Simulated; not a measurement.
# Amorphous As2Se3: valence band and core levels

Wanted: XPS lines and valence band of amorphous As2Se3, from a random start taken through short hot and cool dynamics.

Main program and level: unnamed code; DFT, PBEsol, plane-wave PAW, scalar-relativistic; PAW set soft_1.

## 1. The structure

The cell holds 30 atoms: 12 As and 18 Se. Its edges and angles: a = 9.427 Å, b = 9.427 Å, c = 9.427 Å, α = 90.0°, β = 90.0°, γ = 90.0°. How the cell was made: glass; density 4.6 g/cm³; hottest run set to 1600 K; random start, relaxed, three short dynamics runs, relaxed.

## 2. Relaxing the atoms

Random starting positions are first pushed apart, with loose settings.

Input file input.yaml:

```yaml
crystal:
  lattice:
    - [9.4267787381, 0.0, 0.0]
    - [0.0, 9.4267787381, 0.0]
    - [0.0, 0.0, 9.4267787381]
  atoms:
    - { symbol: As, position: [0.5381643515, 0.3432708698, 0.3690672398] }
    - { symbol: As, position: [0.3744967656, 0.9874449902, 0.6327562726] }
    - { symbol: As, position: [0.6743239305, 0.3299634554, 0.6799176612] }
    - { symbol: As, position: [0.1229723749, 0.051729232, 0.8501913468] }
    - { symbol: As, position: [0.7852109593, 0.048083487, 0.2074392662] }
    - { symbol: As, position: [0.1222823988, 0.1863363187, 0.4972679127] }
    - { symbol: As, position: [0.7594665768, 0.5398572043, 0.1068800786] }
    - { symbol: As, position: [0.8869644908, 0.4541357016, 0.5392471125] }
    - { symbol: As, position: [0.9704891521, 0.2759831364, 0.8947901879] }
    - { symbol: As, position: [0.3618555214, 0.3120410174, 0.8812891944] }
    - { symbol: As, position: [0.692619621, 0.799769674, 0.9736249402] }
    - { symbol: As, position: [0.6312633535, 0.6540000793, 0.5922215684] }
    - { symbol: Se, position: [0.2108286452, 0.449659109, 0.9875383909] }
    - { symbol: Se, position: [0.9092304262, 0.7674444127, 0.5336816651] }
    - { symbol: Se, position: [0.5263196631, 0.19858352, 0.5728201413] }
    - { symbol: Se, position: [0.3136245277, 0.7813993248, 0.8275204226] }
    - { symbol: Se, position: [0.993796309, 0.8349731186, 0.059263361] }
    - { symbol: Se, position: [0.2629831049, 0.9573361407, 0.2082181025] }
    - { symbol: Se, position: [0.8721044824, 0.8852744206, 0.7840334477] }
    - { symbol: Se, position: [0.5584815295, 0.7641263582, 0.2278907228] }
    - { symbol: Se, position: [0.0119718435, 0.3846971665, 0.2381909236] }
    - { symbol: Se, position: [0.6971293876, 0.5375460266, 0.896593835] }
    - { symbol: Se, position: [0.9388792828, 0.0614003061, 0.5267372809] }
    - { symbol: Se, position: [0.1834717959, 0.7263611843, 0.4804130699] }
    - { symbol: Se, position: [0.4068181151, 0.1719382064, 0.1149877032] }
    - { symbol: Se, position: [0.0502774368, 0.3956044411, 0.7055540419] }
    - { symbol: Se, position: [0.8007569894, 0.2327376497, 0.0468598332] }
    - { symbol: Se, position: [0.346549719, 0.5793088767, 0.6494391724] }
    - { symbol: Se, position: [0.3008196212, 0.3557845645, 0.3182157357] }
    - { symbol: Se, position: [0.7972629091, 0.560031614, 0.3458615843] }
kpoints:
  mp_grid: { grid: [1, 1, 1] }
scf:
  occupations: { method: fermi_dirac, width: 0.1 }
  n_extra_bands: 21
hamiltonian:
  xc: pbesol
  pseudopotentials: { kind: paw, paw: { folder: soft_1 }, xc_functional: pbe }
output:
  forces: true
basis:
  ecutwfc: 320
relax:
  f_tol: 0.2
  max_steps: 25
```

On the command line:

```bash
dft run input.yaml --threads 8 --pin off --max-ram 23552MiB --backend cpu --events-out ev --progress --plain --runs-dir out
```

Numbers of over 12 decimals in the logs are rounded to 6 here.

What it wrote:

```text
Warning: basis.ecutwfc = 320 eV is below the records' recommended 420 eV, and the density's cutoff is lower with it unless basis.ecutrho_ratio is high enough to keep the records' density cutoff: compare with a run at a higher cutoff
scf.n_extra_bands = 21 over 234 filled bands (N_el = 468.0): the run solves 255 bands
Engine: dft, aarch64-unknown-linux-gnu
Pseudopotentials: kind: paw
Pseudopotential: As, paw, valence charge 15, recommended cutoff 420 eV (normal), soft_1/As.paw
Pseudopotential: Se, paw, valence charge 16, recommended cutoff 420 eV (normal), soft_1/Se.paw
Functional definition: PBEsol
  exchange = pbesol_x
  correlation = pbesol_c
Crystal: 30 atoms, lattice volume = 837.703 Å³
Basis set: ecut = 320 eV, 11019 PW (Γ), exchange–correlation on 120×120×120 points (8 copies of the dense FFT grid, shifted against one another)
Bands: 255, of which v1, the nominal top of the filled ones, is band 234 counted from 1 (233 counted from 0)
Symmetry: 1 space group operations
Space group: P1 (ITA 1), of the structure as read, at distance tolerance 9.4e-5 Å
k-points: 1
Non-local potential: As, projectors of the file, l = 0: 2, l = 1: 2, l = 2: 3, l = 3: 1
Non-local potential: Se, projectors of the file, l = 0: 2, l = 1: 2, l = 2: 3, l = 3: 1
PAW form: soft (Blöchl's): semilocal exchange-correlation on the pseudo side does not see the compensation charge
PAW frozen core: As, regenerated for the run's functional, and the local potential with it (the file was generated under x = pbe(κ = 0.804, μ = 0.219515), c = pbe(β = 0.066725))
PAW frozen core: Se, regenerated for the run's functional, and the local potential with it (the file was generated under x = pbe(κ = 0.804, μ = 0.219515), c = pbe(β = 0.066725))
PAW one-centre angular grid: As, 590 points (default); XC on 64 Gauss nodes
PAW one-centre angular grid: Se, 590 points (default); XC on 64 Gauss nodes
Initial density: superposition of atomic densities (chi_scale 0.1, normalization cell, long waves kept (reshape's long-wave potential 0.42 eV rms))
Initial wavefunctions: pseudopotential atomic-orbital guess
Functional: x = pbesol(κ = 0.804, μ = 0.123457), c = pbesol(β = 0.046)
SCF iter   1: F=—  HF=-155381.429410 eV  |F-HF|=—  |Δ(HF+E_count)|=         —  Δρ=4.12e-2  dr2=7.87e1  ethr=3.10e-3  ⟨swp⟩=5.0  Hψ=899  notcnv=0
preconditioner: auto → LDOS  [metal: Δε(μ)=0.090 eV  Ē_g=7.323 eV  σ=0.100 eV  W_gap=0.21  n_scr=202 (ndim 8)  ℏωp=16.6 eV  f_vac=0.122  D(μ)=23.27/eV (n_scr^D=170)  β→1.0]
SCF iter   2: F=—  HF=-155374.404173 eV  |F-HF|=—  |Δ(HF+E_count)|=    7.03e0  Δρ=2.52e-2  dr2=1.48e1  ethr=3.10e-3  ⟨swp⟩=3.0  Hψ=427  notcnv=0
SCF iter   3: F=—  HF=-155372.006255 eV  |F-HF|=—  |Δ(HF+E_count)|=    2.40e0  Δρ=6.88e-3  dr2=1.17e0  ethr=3.10e-3  ⟨swp⟩=3.0  Hψ=675  notcnv=0
SCF iter   4: F=—  HF=-155371.820570 eV  |F-HF|=—  |Δ(HF+E_count)|=   1.86e-1  Δρ=1.96e-3  dr2=1.19e-1  ethr=2.50e-4  ⟨swp⟩=2.0  Hψ=335  notcnv=0
SCF iter   5: F=—  HF=-155371.809269 eV  |F-HF|=—  |Δ(HF+E_count)|=   1.13e-2  Δρ=7.95e-4  dr2=1.45e-2  ethr=2.55e-5  ⟨swp⟩=2.0  Hψ=321  notcnv=0
SCF iter   6: F=—  HF=-155371.808073 eV  |F-HF|=—  |Δ(HF+E_count)|=   1.20e-3  Δρ=2.72e-4  dr2=1.37e-3  ethr=3.10e-6  ⟨swp⟩=2.0  Hψ=322  notcnv=0
SCF iter   7: F=—  HF=-155371.807941 eV  |F-HF|=—  |Δ(HF+E_count)|=   1.32e-4  Δρ=1.08e-4  dr2=2.60e-4  ethr=2.93e-7  ⟨swp⟩=2.0  Hψ=397  notcnv=0
SCF iter   8: F=-155371.807880 eV  HF=-155371.807916 eV  |F-HF|=3.61e-5  |Δ(HF+E_count)|=   2.57e-5  Δρ=4.56e-5  dr2=4.59e-5  ethr=2.14e-8  ⟨swp⟩=4.0  Hψ=1012  notcnv=0
SCF 1 converged in 8 iterations: F = -155371.807880 eV  dr2 = 4.59e-5
  greatest PAW one-centre occupation: 1.000 electrons in one spin orbital (limit 2), on the Se atom at site 29 (counted from 0), in its partial waves of l = 2
relax step   1: F+E_penalty+E_count = -155371.80787967 eV  Δ(F+E_penalty+E_count) = +0.000e0 eV  max|allowed force component| = 5.249e0 eV/Å  Δτ_max = 0.0000 Å  (8 SCF iters, dr2 threshold 1.00e-4 eV, accepted)
Initial density: handed on by an earlier stage of this run
Initial wavefunctions: those handed on with the density
iter 1 solved again at ethr=1.54e-4 eV; its pass at ethr=3.10e-3 eV (dr2=7.21e-1 eV) is discarded
SCF iter   1: F=—  HF=-155376.022033 eV  |F-HF|=—  |Δ(HF+E_count)|=         —  Δρ=7.15e-3  dr2=7.23e-1  ethr=1.54e-4  ⟨swp⟩=1.0  Hψ=872  notcnv=0
preconditioner: auto → LDOS  [metal: Δε(μ)=0.100 eV  Ē_g=7.271 eV  σ=0.100 eV  W_gap=0.25  n_scr=202 (ndim 8)  ℏωp=16.6 eV  f_vac=0.126  D(μ)=19.97/eV (n_scr^D=122)  β→1.0]
SCF iter   2: F=—  HF=-155375.941661 eV  |F-HF|=—  |Δ(HF+E_count)|=   8.04e-2  Δρ=3.54e-3  dr2=1.89e-1  ethr=1.54e-4  ⟨swp⟩=2.0  Hψ=482  notcnv=0
SCF iter   3: F=—  HF=-155375.897852 eV  |F-HF|=—  |Δ(HF+E_count)|=   4.38e-2  Δρ=9.13e-4  dr2=2.17e-2  ethr=4.04e-5  ⟨swp⟩=2.0  Hψ=469  notcnv=0
SCF iter   4: F=—  HF=-155375.894776 eV  |F-HF|=—  |Δ(HF+E_count)|=   3.08e-3  Δρ=2.47e-4  dr2=1.71e-3  ethr=4.64e-6  ⟨swp⟩=2.0  Hψ=320  notcnv=0
SCF iter   5: F=—  HF=-155375.894599 eV  |F-HF|=—  |Δ(HF+E_count)|=   1.77e-4  Δρ=9.27e-5  dr2=2.28e-4  ethr=3.65e-7  ⟨swp⟩=2.0  Hψ=338  notcnv=0
SCF iter   6: F=-155375.894549 eV  HF=-155375.894576 eV  |F-HF|=2.69e-5  |Δ(HF+E_count)|=   2.31e-5  Δρ=3.45e-5  dr2=3.30e-5  ethr=2.14e-8  ⟨swp⟩=4.0  Hψ=1179  notcnv=0
SCF 2 converged in 6 iterations: F = -155375.894549 eV  dr2 = 3.30e-5
relax step   2: F+E_penalty+E_count = -155375.89454902 eV  Δ(F+E_penalty+E_count) = -4.087e0 eV  max|allowed force component| = 2.359e0 eV/Å  Δτ_max = 0.1946 Å  (6 SCF iters, dr2 threshold 1.00e-4 eV, accepted)
SCF iter   1: F=—  HF=-155378.798711 eV  |F-HF|=—  |Δ(HF+E_count)|=         —  Δρ=6.56e-3  dr2=4.33e-1  ethr=1.75e-3  ⟨swp⟩=4.0  Hψ=561  notcnv=0
preconditioner: auto → LDOS  [metal: Δε(μ)=0.210 eV  Ē_g=7.332 eV  σ=0.100 eV  W_gap=0.48  n_scr=202 (ndim 8)  ℏωp=16.6 eV  f_vac=0.127  D(μ)=16.09/eV (n_scr^D=80)  β→1.0]
SCF iter   2: F=—  HF=-155378.756365 eV  |F-HF|=—  |Δ(HF+E_count)|=   4.23e-2  Δρ=3.74e-3  dr2=2.21e-1  ethr=9.26e-5  ⟨swp⟩=2.0  Hψ=547  notcnv=0
SCF iter   3: F=—  HF=-155378.700217 eV  |F-HF|=—  |Δ(HF+E_count)|=   5.61e-2  Δρ=6.62e-4  dr2=1.17e-2  ethr=4.71e-5  ⟨swp⟩=2.0  Hψ=473  notcnv=0
SCF iter   4: F=—  HF=-155378.699124 eV  |F-HF|=—  |Δ(HF+E_count)|=   1.09e-3  Δρ=2.01e-4  dr2=7.08e-4  ethr=2.50e-6  ⟨swp⟩=2.0  Hψ=360  notcnv=0
SCF iter   5: F=—  HF=-155378.699067 eV  |F-HF|=—  |Δ(HF+E_count)|=   5.75e-5  Δρ=7.48e-5  dr2=1.16e-4  ethr=1.51e-7  ⟨swp⟩=2.0  Hψ=458  notcnv=0
SCF iter   6: F=-155378.699047 eV  HF=-155378.699054 eV  |F-HF|=6.84e-6  |Δ(HF+E_count)|=   1.24e-5  Δρ=2.29e-5  dr2=1.05e-5  ethr=2.14e-8  ⟨swp⟩=4.0  Hψ=944  notcnv=0
[...]
relax step  15: F+E_penalty+E_count = -155388.81430020 eV  Δ(F+E_penalty+E_count) = -3.423e-1 eV  max|allowed force component| = 3.329e-1 eV/Å  Δτ_max = 0.1967 Å  (6 SCF iters, dr2 threshold 1.00e-4 eV, accepted)
relax step  16: F+E_penalty+E_count = -155389.11963694 eV  Δ(F+E_penalty+E_count) = -3.053e-1 eV  max|allowed force component| = 5.370e-1 eV/Å  Δτ_max = 0.1950 Å  (6 SCF iters, dr2 threshold 4.71e-5 eV, accepted)
relax step  17: F+E_penalty+E_count = -155389.30835370 eV  Δ(F+E_penalty+E_count) = -1.887e-1 eV  max|allowed force component| = 2.741e-1 eV/Å  Δτ_max = 0.1947 Å  (6 SCF iters, dr2 threshold 1.00e-4 eV, accepted)
relax step  18: F+E_penalty+E_count = -155389.49190516 eV  Δ(F+E_penalty+E_count) = -1.836e-1 eV  max|allowed force component| = 2.902e-1 eV/Å  Δτ_max = 0.1964 Å  (11 SCF iters, accepted)
relax step  19: F+E_penalty+E_count = -155389.61954361 eV  Δ(F+E_penalty+E_count) = -1.276e-1 eV  max|allowed force component| = 2.253e-1 eV/Å  Δτ_max = 0.1952 Å  (11 SCF iters, accepted)
SCF iter   1: F=—  HF=-155389.742161 eV  |F-HF|=—  |Δ(HF+E_count)|=         —  Δρ=4.56e-3  dr2=1.22e-1  ethr=3.24e-4  ⟨swp⟩=4.0  Hψ=499  notcnv=0
preconditioner: auto → Resta (q_TF=auto, 2.476 Å⁻¹)  ε∞=5.3  [insulator: Δε(μ)=0.690 eV  Ē_g=7.994 eV  σ=0.100 eV  W_gap=0.94  n_scr=202 (ndim 8)  ℏωp=16.6 eV  f_vac=0.152  D(μ)=1.51/eV (n_scr^D=0)  ε∞_Penn≈5.3]
SCF iter   2: F=—  HF=-155389.716118 eV  |F-HF|=—  |Δ(HF+E_count)|=   2.60e-2  Δρ=2.27e-3  dr2=2.55e-2  ethr=2.60e-5  ⟨swp⟩=2.0  Hψ=328  notcnv=0
SCF iter   3: F=—  HF=-155389.712322 eV  |F-HF|=—  |Δ(HF+E_count)|=   3.80e-3  Δρ=5.05e-4  dr2=3.11e-3  ethr=5.45e-6  ⟨swp⟩=2.0  Hψ=494  notcnv=0
SCF iter   4: F=—  HF=-155389.712394 eV  |F-HF|=—  |Δ(HF+E_count)|=   7.19e-5  Δρ=2.46e-4  dr2=4.57e-4  ethr=6.64e-7  ⟨swp⟩=2.0  Hψ=418  notcnv=0
SCF iter   5: F=—  HF=-155389.712468 eV  |F-HF|=—  |Δ(HF+E_count)|=   7.44e-5  Δρ=7.06e-5  dr2=1.02e-4  ethr=9.76e-8  ⟨swp⟩=2.0  Hψ=489  notcnv=0
SCF iter   6: F=—  HF=-155389.712439 eV  |F-HF|=—  |Δ(HF+E_count)|=   2.93e-5  Δρ=2.71e-5  dr2=1.05e-5  ethr=2.18e-8  ⟨swp⟩=2.0  Hψ=489  notcnv=0
SCF iter   7: F=—  HF=-155389.712867 eV  |F-HF|=—  |Δ(HF+E_count)|=   4.28e-4  Δρ=1.29e-5  dr2=3.33e-6  ethr=2.24e-9  ⟨swp⟩=2.0  Hψ=484  notcnv=0
SCF iter   8: F=—  HF=-155389.712869 eV  |F-HF|=—  |Δ(HF+E_count)|=   1.76e-6  Δρ=5.05e-6  dr2=6.41e-7  ethr=7.11e-10  ⟨swp⟩=2.0  Hψ=484  notcnv=0
SCF iter   9: F=—  HF=-155389.712869 eV  |F-HF|=—  |Δ(HF+E_count)|=   3.74e-7  Δρ=2.60e-6  dr2=1.40e-7  ethr=1.37e-10  ⟨swp⟩=2.0  Hψ=493  notcnv=0
SCF iter  10: F=-155389.712869 eV  HF=-155389.712869 eV  |F-HF|=3.78e-8  |Δ(HF+E_count)|=   1.13e-7  Δρ=1.21e-6  dr2=2.78e-8  ethr=2.14e-11  ⟨swp⟩=5.0  Hψ=1107  notcnv=0
SCF 20 converged in 10 iterations: F = -155389.712869 eV  dr2 = 2.78e-8
relax step  20: F+E_penalty+E_count = -155389.71286918 eV  Δ(F+E_penalty+E_count) = -9.333e-2 eV  max|allowed force component| = 1.979e-1 eV/Å  Δτ_max = 0.1065 Å  (10 SCF iters, accepted)
SCF converged after 10 iterations
Free energy (F): -155389.712869 eV
Harris-Foulkes:  -155389.712869 eV  (|F-HF|=3.78e-8)
Internal energy: -155389.639972 eV  (E = F + TS)
E sigma→0 (E₀):  -155389.676421 eV
Entropy (-TS):   -0.072897 eV (-2.430 meV/atom)
Fermi energy:    6.451386 eV
--- Per-component energies (eV) ---
  E_band       = -11121.194214
  E_kinetic    = 3112.861187
  E_local      = -84064.117049  (includes V_loc(G=0)·N_el)
  E_nonlocal   = -11017.161112
  E_hartree    = 44070.558670
  E_xc         = -2337.488241
  E_vxc        = -2477.273102  (∫ρ·V_xc dr)
  E_paw        = -61229.715215  (= ΣΔE_a)
  E_vpaw       = -4816.687669  (= ΣTr[D̂ρ^β])
  E_aug_tail   = 0.064458  (compensation charges beyond the density's cutoff)
  E_ewald      = -43954.391965
  E_core_change = 29.749295  (= ΣΔE_core)
  E_smearing   = -0.072897  (= −TS)
  E_closure    = 0.000000  (closes the sum)
  Σ components = -155389.712869   (vs F -155389.712869, Δ=0.00e0)
--- Forces (eV/Å), atoms counted from 1 ---
  atom   1  As     0.02063076     0.00588413    -0.10010296
  atom   2  As    -0.05074527    -0.01787004    -0.10424228
  atom   3  As     0.03061754     0.07780668     0.09687858
  atom   4  As     0.08971033    -0.04325076     0.04262015
  atom   5  As     0.00124604     0.10708622     0.05667243
  atom   6  As    -0.12275762     0.19786537    -0.09594373
  atom   7  As     0.08327334    -0.04089596     0.02537946
  atom   8  As     0.02603662     0.01062116    -0.07025458
  atom   9  As    -0.06631526     0.00281546    -0.00100025
  atom  10  As     0.05272372     0.01995963     0.07444197
  atom  11  As     0.10133187     0.04411882     0.05602890
  atom  12  As    -0.06533731     0.07435782    -0.07167514
  atom  13  Se    -0.03748218    -0.06850832    -0.01600453
  atom  14  Se     0.07307746     0.06815991    -0.14048962
  atom  15  Se    -0.03784919    -0.02257885    -0.01986561
  atom  16  Se    -0.02058790    -0.10153458     0.00982686
  atom  17  Se    -0.08012944    -0.07675868    -0.04762878
  atom  18  Se     0.01951948     0.10420027    -0.10388528
  atom  19  Se    -0.10125861    -0.10202957     0.03498824
  atom  20  Se     0.05960871    -0.02393013     0.02481893
  atom  21  Se    -0.05269566    -0.00558271     0.06260467
  atom  22  Se     0.04905105     0.05424601     0.03733865
  atom  23  Se     0.09111847    -0.07446855    -0.06531143
  atom  24  Se     0.01265492     0.00674703     0.09364746
  atom  25  Se     0.00860189    -0.18284660     0.07242929
  atom  26  Se    -0.04767709    -0.14273737    -0.03069888
  atom  27  Se     0.01474391     0.01746653     0.00772347
  atom  28  Se     0.09771249     0.03484431     0.09649855
  atom  29  Se    -0.00568371     0.02294169     0.04473816
  atom  30  Se    -0.14314398     0.05391481     0.03047561
  max |Σ_I F_I| component: 4.37e-5 eV/Å
--- Relaxed structure (20 steps of the walk, 20 accepted, 0 SCFs on fresh bases) ---
  F+E_penalty+E_count = -155389.71286918 eV   max|allowed force component| = 1.979e-1 eV/Å
  atoms:
    - { symbol: As, position: [0.560024, 0.365276, 0.406070] }
    - { symbol: As, position: [0.277505, 0.954693, 0.628508] }
    - { symbol: As, position: [0.608818, 0.412200, 0.743003] }
    - { symbol: As, position: [0.161013, 0.00316934, 0.863493] }
    - { symbol: As, position: [0.794329, 0.138438, 0.221767] }
    - { symbol: As, position: [0.127562, 0.100481, 0.465867] }
    - { symbol: As, position: [0.839396, 0.497242, 0.043286] }
    - { symbol: As, position: [0.893165, 0.373062, 0.513385] }
    - { symbol: As, position: [1.054044, 0.250573, 0.810467] }
    - { symbol: As, position: [0.392049, 0.235934, 0.884500] }
    - { symbol: As, position: [0.664793, 0.916506, 1.074929] }
    - { symbol: As, position: [0.565038, 0.589399, 0.539030] }
    - { symbol: Se, position: [0.207962, 0.387770, 0.965324] }
    - { symbol: Se, position: [0.898893, 0.795846, 0.598117] }
    - { symbol: Se, position: [0.506573, 0.177420, 0.578977] }
    - { symbol: Se, position: [0.399232, 0.769852, 0.835056] }
    - { symbol: Se, position: [0.909355, 0.919044, 0.168636] }
    - { symbol: Se, position: [0.287955, 0.973025, 0.209825] }
    - { symbol: Se, position: [0.941927, 0.851052, 0.844782] }
    - { symbol: Se, position: [0.539150, 0.756534, 0.229218] }
    - { symbol: Se, position: [-0.022892, 0.351789, 0.267895] }
    - { symbol: Se, position: [0.680950, 0.619513, 0.882021] }
    - { symbol: Se, position: [0.870292, 0.109859, 0.547726] }
    - { symbol: Se, position: [0.136106, 0.771689, 0.503980] }
    - { symbol: Se, position: [0.443754, 0.157662, 0.158453] }
    - { symbol: Se, position: [0.154136, 0.343728, 0.572388] }
    - { symbol: Se, position: [0.773339, 0.250525, -0.025390] }
    - { symbol: Se, position: [0.353089, 0.579178, 0.691979] }
    - { symbol: Se, position: [0.349682, 0.382390, 0.256909] }
    - { symbol: Se, position: [0.734174, 0.592970, 0.268312] }
```

Wall time 36 s (8 threads of Arm Neoverse V1, shared host); peak memory 0.83 GiB.

The steps of the relaxation:

| step | energy less that of the first step (eV) | largest force component (eV/Å) |
| --- | --- | --- |
| 1 | 0.0000 | 5.2492 |
| 2 | -4.0867 | 2.3585 |
| 3 | -6.8912 | 1.4250 |
| 4 | -9.2613 | 1.1691 |
| 5 | -11.2109 | 1.2911 |
| 6 | -12.3895 | 1.0440 |
| 7 | -13.3315 | 0.6894 |
| 8 | -14.2616 | 0.5711 |
| 9 | -14.8421 | 0.5200 |
| 10 | -15.2749 | 0.4467 |
| 11 | -15.5639 | 0.4059 |
| 12 | -15.8538 | 0.5342 |
| 13 | -16.2956 | 0.7249 |
| 14 | -16.6642 | 0.5107 |
| 15 | -17.0064 | 0.3329 |
| 16 | -17.3118 | 0.5370 |
| 17 | -17.5005 | 0.2741 |
| 18 | -17.6840 | 0.2902 |
| 19 | -17.8117 | 0.2253 |
| 20 | -17.9050 | 0.1979 |

The atoms that moved most (Å):

| atom | dx | dy | dz | length |
| --- | --- | --- | --- | --- |
| Se26 | 0.979 | -0.489 | -1.255 | 1.665 |
| Se17 | -0.796 | 0.793 | 1.031 | 1.525 |
| As11 | -0.262 | 1.100 | 0.955 | 1.480 |
| As3 | -0.618 | 0.775 | 0.595 | 1.156 |
| As9 | 0.788 | -0.240 | -0.795 | 1.144 |
| As7 | 0.753 | -0.402 | -0.599 | 1.043 |
| As12 | -0.624 | -0.609 | -0.501 | 1.006 |
| Se30 | -0.595 | 0.311 | -0.731 | 0.992 |

This step gave:

| Item | Value |
| --- | --- |
| free energy | -155389.7129 eV |
| energy at zero smearing | -155389.6764 eV |
| smearing term TS | 0.07290 eV |
| Fermi energy | 6.451 eV |
| gap by band count | 0.6960 eV |
| symmetry operations | 1 |

The relaxation ends 597 meV an atom lower, with a largest force component of 0.20 eV/Å.

[end of part 1 of 6]

[Logs are printed without paths, hosts, clocks, repeated set-up lines and the standing remarks that a program may print on its own settings, such as how far it seeks lower states.]

[Hosts, paths, dates, database ids (printed as entryN), source tags and the programs' standing remarks are cut or masked in the printed files.]

[Maps of the electrostatic potential energy from the program leave out the sawtooth potential of an applied field or a dipole correction, so their vacuum need not be flat; work functions include it.]
